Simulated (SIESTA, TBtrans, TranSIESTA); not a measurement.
# Transport through Cu(111) with the stacking steps - + - + -, part 2 of 4

Which level of theory is enough for the transmission of Cu(111) with the stacking steps - + - + -? The current runs along the third cell vector; the first and last atoms are layers of the leads.

SIESTA 5.4.2, TranSIESTA 5.4.2 and TBtrans 5.4.2; PBE, numerical atomic orbitals (DZP), PseudoDojo norm-conserving files converted to PSML; other levels are named step by step (the session's first sound run).

So far. Step 2 (One principal layer of the lead): SIESTA lists orbital radii in bohr. The longest on the lead's atoms, 6.29 bohr, is 3.33 Å, so two such orbitals overlap up to 6.66 Å; the nearest atoms of layers two apart are 8.54 Å apart. The projectors of the pseudopotentials let the Hamiltonian reach a little farther than the overlap. Step 3 (Self-consistent junction, 0 V, case PBE, DZP): The open region is not held to a fixed charge; it ends 0.0011 electron over neutrality, which is small.

In doubt: a PseudoDojo file used here is known to give poor structures and forces, which bears on pressures, cells, forces and phonons.

### Step 4. Transmission at zero bias, case PBE, DZP

This step: PBE, numerical atomic orbitals (DZP), PseudoDojo norm-conserving files converted to PSML; open system by non-equilibrium Green functions (TBtrans 5.4.2).

T(E) comes from the Green function of the saved Hamiltonian with both leads attached, energy by energy.

TBT.fdf

```
TS.Voltage 0 eV
%block TBT.k
  20 0 0 0.0
  0 20 0 0.0
  0 0 1 0.0
%endblock TBT.k
%block TBT.Contour.line
  from -1.02 eV to 1.02 eV
  delta 0.04 eV
  method mid-rule
%endblock TBT.Contour.line
TBT.T.Bulk true
TBT.DOS.Gf true
TBT.T.Eig 0
TBT.Elecs.Eta 0.0001 eV
%include DEV.fdf
```

Command:

```console
> OMP_NUM_THREADS=1 mpirun -n 8 tbtrans TBT.fdf > dzp.tbt0.out
```

Log:

```text
[set-up: chosen lines alone; mixer, timer, moment and ruler lines and repeats of a warning are left out throughout]
                           *  WELCOME TO TBtrans  *
reinit: Reading from file TBT.fdf
reinit: System Label: DEV
tbt: Number of transport k-points = 202
tbt: Electronic temperature (reference)             =  300.0000 K
tbt: No applied bias
tbt:           >> Electrodes <<
tbt: >> Left
tbt:   Chemical shift                               =    0.000000 eV
tbt:   Electronic temperature                       =  300.000000 K
tbt:   Electrode self-energy imaginary Eta          =  0.1000E-03 eV
tbt: >> Right
tbt:   Chemical shift                               =    0.000000 eV
tbt:   Electronic temperature                       =  300.000000 K
tbt:   Electrode self-energy imaginary Eta          =  0.1000E-03 eV
ts:              >> TBtrans contour <<
 Left principal cell is perfect!
 Right principal cell is perfect!
Region (12): [A]-device
  [ 4 -- 15 ]
  [ 1 -- 3 ]
  [ 4 -- 6 ]
  [ 16 -- 18 ]
  [ 13 -- 15 ]
Region (5): [TRI] device region
tbt: [memory] sum of electrode and sparse: 5.655 MB
tbt: Estimated file size of DEV.TBT.nc: 13.569 MB
[...]
Currents (ensure entire Fermi function window):
Left -> Right, V [V] / I [A]:  0.00000     V /  0.00000     A
Left -> Right, V [V] / P [W]:  0.00000     V /  0.00000     W
```

The job ended after 28 s (8 MPI ranks of INTEL XEON PLATINUM 8581C at 2.30GHz (Emerald Rapids), shared host; peak memory 0.38 GiB).

Numbers from this step:

```
transmission at the Fermi level : 0.7726
open channels of the lead       : 0.8022
conductance                     : 0.7720 G₀
conductance per area            : 1.04e15 S/m²
```

One spin. Transmission against energy, zero at the Fermi level:

energy (eV), transmission and a bar from the least value:
```
   -1.000      0.542 
   -0.920      0.542 
   -0.800      0.644 ##########
   -0.720      0.659 ############
   -0.600      0.659 ###########
   -0.520      0.656 ###########
   -0.440      0.658 ###########
   -0.320      0.657 ###########
   -0.240      0.709 ################
   -0.160      0.757 #####################
   -0.040      0.758 #####################
    0.000      0.773 #######################
    0.040      0.786 ########################
    0.160      0.765 ######################
    0.240      0.762 ######################
    0.320      0.764 ######################
    0.440      0.772 #######################
    0.520      0.779 #######################
    0.600      0.838 #############################
    0.680      0.846 ##############################
    0.720      0.844 ##############################
    0.800      0.842 ##############################
    0.920      0.839 #############################
    1.000      0.829 ############################
```

At the mean Fermi level; k in fractions of b1, b2. Transmission by k, the first 40 of 202 rows:

```tsv
k1	k2	weight	t
-0.45	1.74e-17	0.005	0.981
-0.4	3.68e-18	0.005	0.9995
-0.35	-1.00e-17	0.005	0.9999
-0.3	1.25e-17	0.005	0.9999
-0.25	1.56e-17	0.005	0.9998
-0.2	1.84e-18	0.005	0.9998
-0.15	6.27e-18	0.005	0.9999
-0.1	9.21e-19	0.005	0.9901
-0.05	4.61e-19	0.005	9.59e-12
0	0	0.0025	1.16e-12
0.5	-3.11e-17	0.0025	0.2041
-0.45	0.05	0.005	0.7623
-0.4	0.05	0.005	0.9997
-0.35	0.05	0.005	0.9999
-0.3	0.05	0.005	0.9999
-0.25	0.05	0.005	0.9999
-0.2	0.05	0.005	0.9997
-0.15	0.05	0.005	0.9998
-0.1	0.05	0.005	0.9995
-0.05	0.05	0.005	6.39e-8
0	0.05	0.005	9.59e-12
0.05	0.05	0.005	9.58e-12
0.1	0.05	0.005	6.38e-8
0.15	0.05	0.005	0.9995
0.2	0.05	0.005	0.9998
0.25	0.05	0.005	0.9997
0.3	0.05	0.005	0.9999
0.35	0.05	0.005	0.9999
0.4	0.05	0.005	0.9999
0.45	0.05	0.005	0.9997
0.5	0.05	0.005	0.7575
-0.45	0.1	0.005	3.89e-5
-0.4	0.1	0.005	0.9717
-0.35	0.1	0.005	0.9999
-0.3	0.1	0.005	0.9997
-0.25	0.1	0.005	0.9999
-0.2	0.1	0.005	0.9998
-0.15	0.1	0.005	0.9995
-0.1	0.1	0.005	0.9999
-0.05	0.1	0.005	0.9995
```

Mulliken DOS an atom, one spin over height of the atomic layer and energy from the Fermi level.

Values in states/eV, 22 rows by 12 columns, each cell a mean:
```
0.119 0.124 0.117 0.119 0.118 0.118 0.119 0.117 0.123 0.122 0.123 0.119
0.126 0.133 0.128 0.131 0.127 0.127 0.131 0.128 0.132 0.130 0.133 0.127
0.132 0.142 0.138 0.140 0.136 0.136 0.139 0.138 0.141 0.137 0.139 0.134
0.153 0.163 0.163 0.173 0.177 0.177 0.174 0.163 0.162 0.160 0.160 0.152
0.198 0.214 0.223 0.219 0.212 0.212 0.219 0.223 0.212 0.209 0.204 0.186
0.132 0.134 0.126 0.118 0.118 0.118 0.118 0.126 0.133 0.137 0.140 0.130
0.117 0.120 0.120 0.123 0.128 0.128 0.124 0.120 0.119 0.120 0.127 0.125
0.112 0.118 0.113 0.107 0.104 0.104 0.107 0.114 0.117 0.114 0.115 0.110
0.118 0.124 0.116 0.112 0.108 0.108 0.112 0.116 0.123 0.120 0.121 0.116
0.128 0.135 0.126 0.129 0.121 0.121 0.129 0.126 0.134 0.132 0.132 0.128
0.136 0.144 0.146 0.161 0.144 0.144 0.161 0.146 0.143 0.140 0.143 0.139
0.141 0.152 0.170 0.175 0.157 0.157 0.175 0.170 0.152 0.145 0.149 0.148
0.158 0.173 0.198 0.224 0.250 0.250 0.223 0.198 0.173 0.163 0.158 0.155
0.207 0.221 0.238 0.217 0.205 0.205 0.218 0.238 0.221 0.216 0.204 0.191
0.168 0.160 0.146 0.117 0.103 0.103 0.117 0.145 0.159 0.176 0.184 0.176
0.135 0.132 0.122 0.108 0.101 0.101 0.108 0.122 0.131 0.140 0.145 0.139
0.133 0.134 0.132 0.130 0.130 0.130 0.130 0.132 0.133 0.138 0.143 0.140
0.142 0.146 0.146 0.149 0.153 0.153 0.149 0.146 0.145 0.146 0.149 0.146
0.156 0.159 0.153 0.151 0.143 0.144 0.151 0.153 0.159 0.160 0.157 0.157
0.183 0.196 0.213 0.207 0.184 0.184 0.207 0.213 0.196 0.187 0.184 0.179
0.286 0.296 0.328 0.316 0.311 0.311 0.316 0.327 0.295 0.292 0.287 0.284
0.162 0.156 0.154 0.128 0.110 0.110 0.128 0.154 0.156 0.166 0.171 0.164
```
Columns: height of the atomic layer (Å) from 7.36 to 30.5; rows upwards: energy from the Fermi level (eV) from -1 to 1.

One spin. Open channels of the lead against energy, zero at the Fermi level:

energy (eV), open channels of the lead and a bar from the least value:
```
   -1.000      0.617 
   -0.960      0.652 #####
   -0.880      0.682 ########
   -0.840      0.682 ########
   -0.800      0.682 ########
   -0.720      0.712 ############
   -0.680      0.712 ############
   -0.640      0.712 ############
   -0.560      0.712 ############
   -0.520      0.697 ##########
   -0.440      0.727 ##############
   -0.400      0.727 ##############
   -0.360      0.727 ##############
   -0.280      0.787 ######################
   -0.240      0.802 ########################
   -0.200      0.802 ########################
   -0.120      0.802 ########################
   -0.080      0.802 ########################
   -0.040      0.802 ########################
    0.000      0.802 ########################
    0.040      0.802 ########################
    0.080      0.802 ########################
    0.120      0.802 ########################
    0.200      0.787 ######################
    0.240      0.787 ######################
    0.280      0.787 ######################
    0.360      0.787 ######################
    0.400      0.787 ######################
    0.440      0.817 ##########################
    0.520      0.817 ##########################
    0.560      0.817 ##########################
    0.640      0.847 ##############################
    0.680      0.847 ##############################
    0.720      0.847 ##############################
    0.800      0.847 ##############################
    0.840      0.847 ##############################
    0.880      0.847 ##############################
    0.960      0.832 ############################
    1.000      0.832 ############################
```

One spin; device region. Density of states, device against energy, zero at the Fermi level; read off at these points:

energy (eV), density of states, device (states/eV) and a bar from the least value:
```
   -1.000       1.67 ###
   -0.920       2.10 ######
   -0.880       5.21 ##############################
   -0.800       2.38 ########
   -0.720       1.92 #####
   -0.600       1.67 ###
   -0.560       2.02 #####
   -0.520       1.51 #
   -0.440       1.51 #
   -0.320       1.71 ###
   -0.240       2.85 ############
   -0.160       2.67 ##########
   -0.040       1.83 ####
    0.000       1.90 ####
    0.040       1.74 ###
    0.160       1.47 #
    0.240       1.39 
    0.320       1.33 
    0.440       1.66 ##
    0.520       1.51 #
    0.600       3.00 #############
    0.720       1.80 ####
    0.800       1.63 ##
    0.920       1.54 ##
    1.000       1.41 #
```

The conductance is 0.772 G0. By hand: With G0 = 2e²/h = 77.48 µS, G = 0.772 × 77.48 µS = 59.8 µS, a resistance of 16.7 kΩ a cell. Per area that is a resistance of 9.6e-4 Ω µm², or 0.0361 fΩ m² once the contact resistance of the lead's 0.8022 channels (thermal mean) is taken off.

### Step 5. The junction at zero bias, case basis DZ

This step: PBE, numerical atomic orbitals (DZ), PseudoDojo norm-conserving files converted to PSML; open system by non-equilibrium Green functions (TranSIESTA 5.4.2).

Changed here: basis DZ. A smaller basis is cheaper as a rule and a larger one more complete; the conductance shows what that is worth. The electrode was run again at this level first.

DEV.fdf

```
SystemLabel DEV
NumberOfAtoms 18
NumberOfSpecies 1
%block ChemicalSpeciesLabel
  1 29 Cu
%endblock ChemicalSpeciesLabel
LatticeConstant 1.0 Ang
%block LatticeVectors
  2.573869 0.000000 0.000000
  1.286934 2.229036 0.000000
  0.000000 0.000000 37.827990
%endblock LatticeVectors
AtomicCoordinatesFormat Ang
%block AtomicCoordinatesAndAtomicSpecies
  0.000000 0.000000 1.050777 1
  1.286934 0.743012 3.152332 1
  2.573869 1.486024 5.253887 1
  0.000000 0.000000 7.355442 1
  1.286934 0.743012 9.456997 1
  2.573869 1.486024 11.558552 1
  1.286934 0.743012 13.660107 1
  2.573869 1.486024 15.761662 1
  1.286934 0.743012 17.863217 1
  2.573869 1.486024 19.964772 1
  1.286934 0.743012 22.066327 1
  2.573869 1.486024 24.167882 1
  0.000000 0.000000 26.269437 1
  1.286934 0.743012 28.370992 1
  2.573869 1.486024 30.472547 1
  0.000000 0.000000 32.574102 1
  1.286934 0.743012 34.675657 1
  2.573869 1.486024 36.777212 1
%endblock AtomicCoordinatesAndAtomicSpecies
XC.Functional GGA
XC.Authors PBE
PAO.BasisSize DZ
PAO.EnergyShift 0.01 Ry
PAO.SplitNorm 0.15
Mesh.Cutoff 300 Ry
ElectronicTemperature 300 K
Spin non-polarized
MaxSCFIterations 200
SCF.MustConverge true
SCF.DM.Tolerance 0.002
SCF.H.Tolerance 0.03 eV
TS.SCF.DM.Tolerance 0.0001
TS.SCF.H.Tolerance 2.205e-04 Ry
SCF.Mixer.Method Pulay
SCF.Mixer.Weight 0.05
SCF.Mixer.History 10
WriteMullikenPop 1
%block kgrid.MonkhorstPack
  10 0 0 0.0
  0 10 0 0.0
  0 0 2 0.0
%endblock kgrid.MonkhorstPack
%block TS.Elecs
  Left
  Right
%endblock TS.Elecs
%block TS.Elec.Left
  HS ELEC.TSHS
  DM-init bulk
  chemical-potential Left
  semi-inf-direction -A3
  electrode-position 1
  bulk true
  Eta 0.0001 eV
  Out-of-core true
  tbt.Out-of-core false
%endblock TS.Elec.Left
%block TS.Elec.Right
  HS ELEC.TSHS
  DM-init bulk
  chemical-potential Right
  semi-inf-direction +A3
  electrode-position end -1
  bulk true
  Eta 0.0001 eV
  Out-of-core true
  tbt.Out-of-core false
%endblock TS.Elec.Right
%block TS.ChemPots
  Left
  Right
%endblock TS.ChemPots
%block TS.ChemPot.Left
  mu V/2
  contour.eq
    begin
      C-Left
      T-Left
    end
%endblock TS.ChemPot.Left
%block TS.Contour.C-Left
  part circle
  from -130.0 eV + V/2 to -10 kT + V/2
  points 40
  method g-legendre
%endblock TS.Contour.C-Left
%block TS.Contour.T-Left
  part tail
  from prev to inf
  points 10
  method g-fermi
%endblock TS.Contour.T-Left
%block TS.ChemPot.Right
  mu -V/2
  contour.eq
    begin
      C-Right
      T-Right
    end
%endblock TS.ChemPot.Right
%block TS.Contour.C-Right
  part circle
  from -130.0 eV - V/2 to -10 kT - V/2
  points 40
  method g-legendre
%endblock TS.Contour.C-Right
%block TS.Contour.T-Right
  part tail
  from prev to inf
  points 10
  method g-fermi
%endblock TS.Contour.T-Right
TS.Elecs.Neglect.Principal true
TS.Contours.Eq.Pole 2.5 eV
%block TS.Contours.nEq
  neq
%endblock TS.Contours.nEq
%block TS.Contour.nEq.neq
  part line
  from -|V|/2 - 5 kT to |V|/2 + 5 kT
  delta 0.02 eV
  method mid-rule
%endblock TS.Contour.nEq.neq
Diag.ParallelOverK true
SaveElectrostaticPotential true
DM.UseSaveDM true
SolutionMethod transiesta
TS.Voltage 0 eV
TS.SCF.dQ.Converge false
TS.Contours.nEq.Eta 0.005 eV
```

Command:

```console
> OMP_NUM_THREADS=1 mpirun -n 8 siesta DEV.fdf > dz.scf0.out
```

Log:

```text
[...]
initatomlists: Number of atoms, orbitals, and projectors:     18   288   324
siesta: k-grid: Number of k-points = 116
ts: Voltage                                         =    0.0000 Volts
Attempting to read DM, EDM from TSDE file... Failed...
Attempting to read DM from file... Failed...
InitMesh: MESH = 24 x 24 x 400 = 230400
[...]
iscf     Eharris(eV)        E_KS(eV)     FreeEng(eV)     dDmax    Ef(eV) dHmax(eV)
[...]
ts-scf:   10  -101638.838818  -101638.836869  -101638.836869  0.000236 -1.134130  0.014545
[...]
ts-scf:   12  -101638.841590  -101638.838770  -101638.838770  0.001028 -1.134130  0.004173
ts-q:   228.468    57.464    -0.467    57.464    -0.467 -0.228E-02
ts-scf:   13  -101638.839184  -101638.839010  -101638.839010  0.000081 -1.134130  0.001871
[...]
SCF Convergence by DM+H criterion
max |DM_out - DM_in|         :     0.0000807616
max |H_out - H_in|      (eV) :     0.0018713123
     Q(TS) - Q(dev)          :    -0.0022823349
SCF cycle converged after 13 iterations
Total charge                  [Q]  :    341.99772
Excess charge                [dQ]  : -2.28233E-03
siesta:         Total =  -92822.678231
siesta:         Fermi =      -1.134130
Job completed
```

It took 49 s on 8 MPI ranks; peak memory 1.4 GiB.

The open region is not held to a fixed charge; it ends 0.0023 electron under neutrality, which is small.

### Step 6. Transmission at zero bias, case basis DZ

This step: PBE, numerical atomic orbitals (DZ), PseudoDojo norm-conserving files converted to PSML; open system by non-equilibrium Green functions (TBtrans 5.4.2).

TBT.fdf is that of step 4.

Command:

```console
> OMP_NUM_THREADS=1 mpirun -n 8 tbtrans TBT.fdf > dz.tbt0.out
```

Log:

```text
[set-up: chosen lines alone; mixer, timer, moment and ruler lines and repeats of a warning are left out throughout]
                           *  WELCOME TO TBtrans  *
reinit: Reading from file TBT.fdf
reinit: System Label: DEV
tbt: Number of transport k-points = 202
tbt: Electronic temperature (reference)             =  300.0000 K
tbt: No applied bias
tbt:           >> Electrodes <<
tbt: >> Left
tbt:   Chemical shift                               =    0.000000 eV
tbt:   Electronic temperature                       =  300.000000 K
[...]
tbt:   Electronic temperature                       =  300.000000 K
tbt:   Electrode self-energy imaginary Eta          =  0.1000E-03 eV
ts:              >> TBtrans contour <<
 Left principal cell is perfect!
 Right principal cell is perfect!
Region (12): [A]-device
  [ 4 -- 15 ]
  [ 1 -- 3 ]
  [ 4 -- 6 ]
  [ 16 -- 18 ]
  [ 13 -- 15 ]
Region (5): [TRI] device region
tbt: [memory] sum of electrode and sparse: 2.703 MB
tbt: Estimated file size of DEV.TBT.nc: 11.447 MB
[...]
Currents (ensure entire Fermi function window):
Left -> Right, V [V] / I [A]:  0.00000     V /  0.00000     A
Left -> Right, V [V] / P [W]:  0.00000     V /  0.00000     W
```

It took 19 s on 8 MPI ranks; peak memory 0.35 GiB.

One spin. The transmission by energy, zero at the Fermi level:

energy (eV), transmission and a bar from the least value:
```
   -1.000      0.637 
   -0.920      0.656 ##
   -0.880      0.658 ##
   -0.800      0.662 ###
   -0.720      0.662 ###
   -0.640      0.669 ####
   -0.600      0.672 ####
   -0.520      0.678 #####
   -0.440      0.751 #############
   -0.360      0.748 #############
   -0.320      0.748 #############
   -0.240      0.771 ###############
   -0.160      0.780 ################
   -0.120      0.781 ################
   -0.040      0.782 #################
    0.000      0.782 #################
    0.040      0.782 #################
    0.120      0.782 #################
    0.160      0.782 #################
    0.240      0.801 ###################
    0.320      0.810 ####################
    0.360      0.813 ####################
    0.440      0.833 ######################
    0.520      0.871 ###########################
    0.600      0.866 ##########################
    0.640      0.864 ##########################
    0.720      0.886 ############################
    0.800      0.894 #############################
    0.880      0.898 ##############################
    0.920      0.899 ##############################
    1.000      0.900 ##############################
```

The conductance is 0.782 G0, 1.3 % over that of the case PBE, DZP. Per area that is a resistance of 9.5e-4 Ω µm².

### Step 7. The junction at zero bias, case basis TZP, energy shift 0.002 Ry

This step: PBE, numerical atomic orbitals (TZP), PseudoDojo norm-conserving files converted to PSML; open system by non-equilibrium Green functions (TranSIESTA 5.4.2).

Changed here: basis TZP, energy shift 0.002 Ry. A smaller basis is cheaper as a rule and a larger one more complete; the conductance shows what that is worth. The electrode was run again at this level first.

DEV.fdf, as its differences from that of step 5:

```diff
@@ -35,4 +35,4 @@
 XC.Authors PBE
-PAO.BasisSize DZ
-PAO.EnergyShift 0.01 Ry
+PAO.BasisSize TZP
+PAO.EnergyShift 0.002 Ry
 PAO.SplitNorm 0.15
```

Command:

```console
> OMP_NUM_THREADS=1 mpirun -n 8 siesta DEV.fdf > long.scf0.out
```

Log:

```text
[...]
initatomlists: Number of atoms, orbitals, and projectors:     18   450   324
siesta: k-grid: Number of k-points = 116
ts: Voltage                                         =    0.0000 Volts
Attempting to read DM, EDM from TSDE file... Failed...
Attempting to read DM from file... Failed...
InitMesh: MESH = 24 x 24 x 400 = 230400
[...]
iscf     Eharris(eV)        E_KS(eV)     FreeEng(eV)     dDmax    Ef(eV) dHmax(eV)
[...]
ts-scf:   47  -101599.742490  -101599.743305  -101599.743305  0.000242 -3.800926  0.000572
[...]
ts-scf:   49  -101599.743896  -101599.743488  -101599.743488  0.000155 -3.800926  0.000940
ts-q:   227.577    56.576     0.426    56.576     0.424  0.358E-02
ts-scf:   50  -101599.742526  -101599.743014  -101599.743014  0.000071 -3.800926  0.000072
[...]
SCF Convergence by DM+H criterion
max |DM_out - DM_in|         :     0.0000709122
max |H_out - H_in|      (eV) :     0.0000717292
     Q(TS) - Q(dev)          :     0.0035827891
SCF cycle converged after 50 iterations
Total charge                  [Q]  :    342.00358
Excess charge                [dQ]  :  3.58279E-03
siesta:         Total =  -92865.458919
siesta:         Fermi =      -3.800926
Job completed
```

The job ended after 7.7 min (8 MPI ranks; peak memory 2.3 GiB).

The open region is not held to a fixed charge; it ends 0.0036 electron over neutrality, which is small.

(Part 2 of 4 ends here.)

[Logs are printed without paths, hosts, clocks, repeated set-up lines and the standing remarks that a program may print on its own settings, such as how far it seeks lower states.]

[Hosts, paths, dates, database ids (printed as entryN), source tags and the programs' standing remarks are cut or masked in the printed files.]

[The hand estimate by Mott's formula is printed only where it lies within 25 % of the full integral.]
